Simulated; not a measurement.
Computed results, one entry a study.

### V2NO2 monolayer: from the cell to its phonons

The cell holds 5 atoms: 1 N, 2 V and 2 O. Its edges and angles: a = 2.871 Å, b = 2.871 Å, c = 32.600 Å, α = 90.0°, β = 90.0°, γ = 120.0°. Vacuum lies along c.

```
method                                                  : DFT PBEsol, scalar-relativistic, plane waves, PAW; PAW set soft_1
program                                                 : unnamed code
settings of one run                                     : cutoff 420 eV, 20×20×1 k-mesh, 4×4×1 q-mesh, Methfessel-Paxton occupations, smearing width 0.2 eV, PAW set soft 1
cost                                                    : 5 runs, 18 min in all on 8 threads of Arm Neoverse V2, shared host (the runs of this entry)
notes                                                   : This run has no spin polarisation, although V can carry a moment. Values taken over the cell’s volume include its vacuum. The program’s warnings: eigensolver not converged, symmetry narrowed by fft grid and vibrations at or below zero. With no gap, or one that is small against the smearing, the frequencies hang on the k mesh and the smearing, most of all near Kohn anomalies. The phonon runs are without spin polarisation, although the cell has an odd electron count. In a sheet or slab the interpolated bending branch near Γ is rough, since the rotational sum rule isn’t imposed. [rest of the remark cut]
space group after relaxation (within 0.01 Å)            : P-3m1
area per atom                                           : 1.43 Å²
electronic character                                    : no gap on this mesh
highest optical mode at the zone centre (no LO-TO term) : 656 cm⁻¹
lowest optical zone-centre mode                         : 128 cm⁻¹
lowest mode on the q mesh (acoustic modes at Γ apart)   : -205 cm⁻¹
highest frequency on the path or at a solved wavevector : 657 cm⁻¹
imaginary modes on the 4×4×1 q mesh                     : yes
```

Modes are clearly imaginary (beyond 10i cm⁻¹) at 2 of the 4 irreducible wavevectors, most at q = (0.25, 0.25, 0) (204.8i cm⁻¹), so this structure is not a minimum of the energy. The optical modes at Γ span 128 to 656 cm⁻¹.

[Logs are printed without paths, hosts, clocks, repeated set-up lines and the standing remarks that a program may print on its own settings, such as how far it seeks lower states.]

[Hosts, paths, dates, database ids (printed as entryN), source tags and the programs' standing remarks are cut or masked in the printed files.]
